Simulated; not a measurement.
# Simulated STM of Al(110)-(3x1)-Cu surface alloy, part 4 of 4

Aim: Tersoff-Hamann images and vacuum spectra of Al(110)-(3x1)-Cu surface alloy.

Plane-wave DFT, PBE, built-in PAW (the session's first sound run).

So far, work function, upper face (eV): step 2 (relaxation, PBE) 4.17; step 3 (band densities for the images, PBE) 4.21; step 4 (another functional: hamiltonian.xc = "r2scan") 4.27; step 5 (another functional: hamiltonian.xc = "rpbe") 4.12.

## Step 6: A changed input

This step: plane-wave DFT, PBE, built-in PAW; Tersoff-Hamann images.

A run with a changed input: it repeats the earlier run that gave the images with kpoints.mp_grid.grid from [16, 8, 1] to [4, 2, 1]; its output block differs too.

Contents of input.yaml:

```yaml
crystal:
  lattice:
    - [4.05, 0.0, 0.0]
    - [0.0, 8.5913473914, 0.0]
    - [0.0, 0.0, 23.2035649276]
  atoms:
    - { symbol: Al, position: [0.0, 1.7e-09, 0.3663230209] }
    - { symbol: Al, position: [0.0, 0.3333333317, 0.3663230209] }
    - { symbol: Al, position: [0.0, 0.6666666667, 0.3663230209] }
    - { symbol: Al, position: [0.5, 0.1666666667, 0.4280329882] }
    - { symbol: Al, position: [0.5, 0.5000000017, 0.4280329882] }
    - { symbol: Al, position: [0.5, 0.8333333317, 0.4280329882] }
    - { symbol: Al, position: [0.0, -0.0015621045, 0.4873353728] }
    - { symbol: Al, position: [0.0, 0.3348954379, 0.4873353728] }
    - { symbol: Al, position: [0.0, 0.6666666667, 0.4856733287] }
    - { symbol: Al, position: [0.5, 0.1666666667, 0.5495005046] }
    - { symbol: Al, position: [0.5, 0.50420455, 0.5543115274] }
    - { symbol: Al, position: [0.5, 0.8291287833, 0.5543115274] }
    - { symbol: Al, position: [0.0, -0.0034388564, 0.6061924925] }
    - { symbol: Al, position: [0.0, 0.3367721897, 0.6061924925] }
    - { symbol: Cu, position: [0.0, 0.6666666667, 0.5912118902] }
kpoints:
  mp_grid: { grid: [4, 2, 1] }
hamiltonian:
  xc: pbe
scf:
  occupations: { method: fermi_dirac, width: 0.05 }
  convergence: { dr2_threshold: 1.0e-09 }
  n_extra_bands: 30
efield:
  axis: 3
  dipole_correction: true
  ramp_position: 0.97
  ramp_width: 0.06
output:
  band_densities: [{ e_range: [-1.0, 0] }, { e_range: [0, 1.0] }]
  write_potential: true
  write_density: true
  volumetric_format: npy
```

Command:

```
> dft run input.yaml --threads 4 --pin off --max-ram 6144MiB --backend cpu --events-out ev --progress --plain --runs-dir out
```

Numbers of over 12 decimals in the logs are rounded to 6 here.

The log of the run:

```text
[...]
Crystal: 15 atoms, lattice volume = 807.367 Å³
Basis set: ecut = 420 eV, 15773 PW (Γ)
Bands: 61, of which v1, the nominal top of the filled ones, is band 31 counted from 1 (30 counted from 0)
Symmetry: 4 space group operations
[...]
k-points: 6 of 8
[...]
SCF iter   1: F=—  HF=-14146.207137 eV  |F-HF|=—  |Δ(HF+E_count)|=         —  Δρ=2.31e-3  dr2=4.46e-1  ethr=1.77e-3  p=-0.025 e·Å  D=-5.70e-3 V/Å  ΔV_dip=0.13 eV  dr2_dipole=2.76e-2  V_vac-E_F(+/−)=4.32/4.19 eV  ⟨swp⟩=8.3  Hψ=2038  notcnv=0  defer=58
[...]
SCF iter  11: F=-14146.160941 eV  HF=-14146.160941 eV  |F-HF|=1.73e-10  |Δ(HF+E_count)|=   1.12e-9  Δρ=9.48e-8  dr2=1.40e-10  ethr=1.64e-12  p=-0.031 e·Å  D=-7.04e-3 V/Å  ΔV_dip=0.16 eV  dr2_dipole=1.89e-12  V_vac-E_F(+/−)=4.19/4.02 eV  ⟨swp⟩=19.7  Hψ=2179  notcnv=0
SCF 1 converged in 11 iterations: F = -14146.160941 eV  dr2 = 1.40e-10
[...]
SCF converged after 11 iterations
Free energy (F): -14146.160941 eV
[...]
Internal energy: -14146.092890 eV  (E = F + TS)
E sigma→0 (E₀):  -14146.126915 eV
Entropy (-TS):   -0.068052 eV (-4.537 meV/atom)
Fermi energy:    -0.357986 eV
Dipole field:    D = -0.007040 V/Å  (p = -0.031412 e·Å, saw-weighted, corrected)
Work function:   Φ+ = 4.1852 eV   Φ− = 4.0218 eV
[...]
--- Band table (eV; the first three rows and the last of 6) ---
  k-point 0: bands = [... 27 lower, -0.6611, -0.5484, -0.4558, -0.3812, 0.7175, 0.8981, 1.0125, 1.0211, ... 26 higher]
  k-point 1: bands = [... 27 lower, -0.4238, -0.3385, -0.2426, 0.0015, 0.9938, 1.0738, 1.5177, 1.6013, ... 26 higher]
  k-point 2: bands = [... 27 lower, -1.2708, -0.9208, -0.7935, -0.2742, -0.1000, 0.3391, 0.5105, 0.7619, ... 26 higher]
  k-point 5: bands = [... 27 lower, -2.3554, -1.5638, -1.0826, -1.0783, -0.4708, 0.4538, 0.6151, 0.6281, ... 26 higher]
--- Band densities, each state counted as filled ---
  window                                       electrons  max residual (eV)  cut levels
  e_range: [-1, 0]                              7.750000             4.7e-6           0
  e_range: [0, 1]                               5.500000             9.3e-5           0
```

Wall time 5.5 s (4 threads of Intel Xeon Platinum 8488C (Sapphire Rapids), shared host); peak memory 1.3 GiB; 20 s of CPU time.

```csv
quantity,this run,earlier run,difference
"work function, upper face (eV)",4.185,4.206,-0.021
"work function, lower face (eV)",4.022,4.036,-0.014
dipole along the normal (e·Å),-0.03141,-0.03267,0.0013
decay constant at -1 V (Å⁻¹),1.118,1.097,0.021
"corrugation at -1 V, setpoint from 3.5 Å (Å)",0.6391,0.8886,-0.25
decay constant at +1 V (Å⁻¹),1.013,1.032,-0.020
"corrugation at +1 V, setpoint from 3.5 Å (Å)",0.9557,0.6660,0.29
```

What moves beyond 0.01 in its unit (for the dipole 0.5 % and 5e-5 e·Å, for corrugations under 0.1 Å a tenth of their size): corrugation at +1 V, setpoint from 3.5 Å (+0.29 Å), corrugation at -1 V, setpoint from 3.5 Å (-0.25 Å), dipole along the normal (+0.00125 e·Å), decay constant at -1 V (+0.0209 Å⁻¹) and work function, upper face (-0.0207 eV), among others.

The change shows in the results, which are not taken further.

## Step 7: The same run with other settings

An input spoilt on purpose, to show how the run answers: it repeats the earlier run that gave the images with efield.ramp_width from 0.06 to 0.9, and scf.max_iter set to 75; its output block differs too.

Edit input.yaml of step 6 so:

```diff
@@ -22,3 +22,3 @@
 kpoints:
-  mp_grid: { grid: [4, 2, 1] }
+  mp_grid: { grid: [16, 8, 1] }
 hamiltonian:
@@ -29,2 +29,3 @@
   n_extra_bands: 30
+  max_iter: 75
 efield:
@@ -33,3 +34,3 @@
   ramp_position: 0.97
-  ramp_width: 0.06
+  ramp_width: 0.9
 output:
```

The log of the run:

```text
scf.n_extra_bands = 30 over 31 filled bands (N_el = 61.0): the run solves 61 bands
Engine: dft, x86_64-unknown-linux-gnu
Pseudopotentials: kind: paw
Pseudopotential: Al, paw, valence charge 3, recommended cutoff 420 eV (normal), Al.paw
Pseudopotential: Cu, paw, valence charge 19, recommended cutoff 420 eV (normal), Cu.paw
Functional definition: PBE
  parameter kappa = 0.804
  parameter beta = 0.066725
  exchange = pbe_x(kappa = kappa, mu = beta*pi^2/3)
  correlation = pbe_c(beta = beta)
Crystal: 15 atoms, lattice volume = 807.367 Å³
Basis set: ecut = 420 eV, 15773 PW (Γ)
Bands: 61, of which v1, the nominal top of the filled ones, is band 31 counted from 1 (30 counted from 0)
Symmetry: 4 space group operations
Space group: Pmm2 (ITA 25), of the structure as read, at distance tolerance 9.3e-5 Å
k-points: 45 of 128
Non-local potential: Al, projectors of the file, l = 0: 2, l = 1: 2, l = 2: 1
Non-local potential: Cu, projectors of the file, l = 0: 3, l = 1: 2, l = 2: 3, l = 3: 1
PAW form: soft (Blöchl's): semilocal exchange-correlation on the pseudo side does not see the compensation charge
PAW one-centre angular grid: Al, 110 points (default); XC on 64 Gauss nodes
PAW one-centre angular grid: Cu, 590 points (default); XC on 64 Gauss nodes
Initial density: superposition of atomic densities (neutral atoms: chi_scale 0, normalization atom), corrected by the library's trained network
Initial wavefunctions: pseudopotential atomic-orbital guess
Functional: x = pbe(κ = 0.804, μ = 0.219515), c = pbe(β = 0.066725)
Error: efield: ion 0 (Al) at fractional coordinate 0.3663 along the field axis lies inside the sawtooth ramp with 2 of the planes that the density is read on at each end, [0.9575, 0.8825] — the ramp must sit in vacuum (an ion there feels the fictitious reversed slope); set or move the ramp (efield.ramp_position / ramp_width) or move the geometry
```

Wall time 0.46 s (4 threads); peak memory 1.1 GiB.

The program refused the input before any cycle.

The program's message: “Error: efield: ion 0 (Al) at fractional coordinate 0.3663 along the field axis lies inside the sawtooth ramp with 2 of the planes that the density is read on at each end, [0.9575, 0.8825] — the ramp m …”

The fault put into the input: a ramp so wide that it reaches the atoms.

## Step 8: Summary of results

* work function: 4.21 eV
* filled states, sample bias -0.3 V, setpoint the mean density at 3.5 Å: corrugation 0.81 Å, highest 0.9 Å off the nearest upper atom (Al)
* filled states, sample bias -1 V, setpoint the mean density at 3.5 Å: corrugation 0.89 Å, highest over Al
* filled states, sample bias -2 V, setpoint the mean density at 3.5 Å: corrugation 0.79 Å, highest over Al
* empty states, sample bias +0.3 V, setpoint the mean density at 3.5 Å: corrugation 0.93 Å, highest over Al
* empty states, sample bias +1 V, setpoint the mean density at 3.5 Å: corrugation 0.67 Å, highest over Al
* empty states, sample bias +2 V, setpoint the mean density at 3.5 Å: corrugation 0.62 Å, highest over Al

The bright spots lie over a point to the side of Al or, by bias and height, over Al in the filled states and over Al in the empty states, with corrugations from 0.62 to 0.93 Å. Between 3 and 5 Å the density falls as exp(−2κz) with κ from 1.01 to 1.15 Å⁻¹, so the current drops by a factor of 7.5 to 9.9 per ångström. The Tersoff-Hamann model takes an s-wave tip and leaves out forces between tip and sample. The in-plane cell was held at the value typed in, not relaxed.

[Logs are printed without paths, hosts, clocks, repeated set-up lines and the standing remarks that a program may print on its own settings, such as how far it seeks lower states.]

[Hosts, paths, dates, database ids (printed as entryN), source tags and the programs' standing remarks are cut or masked in the printed files.]
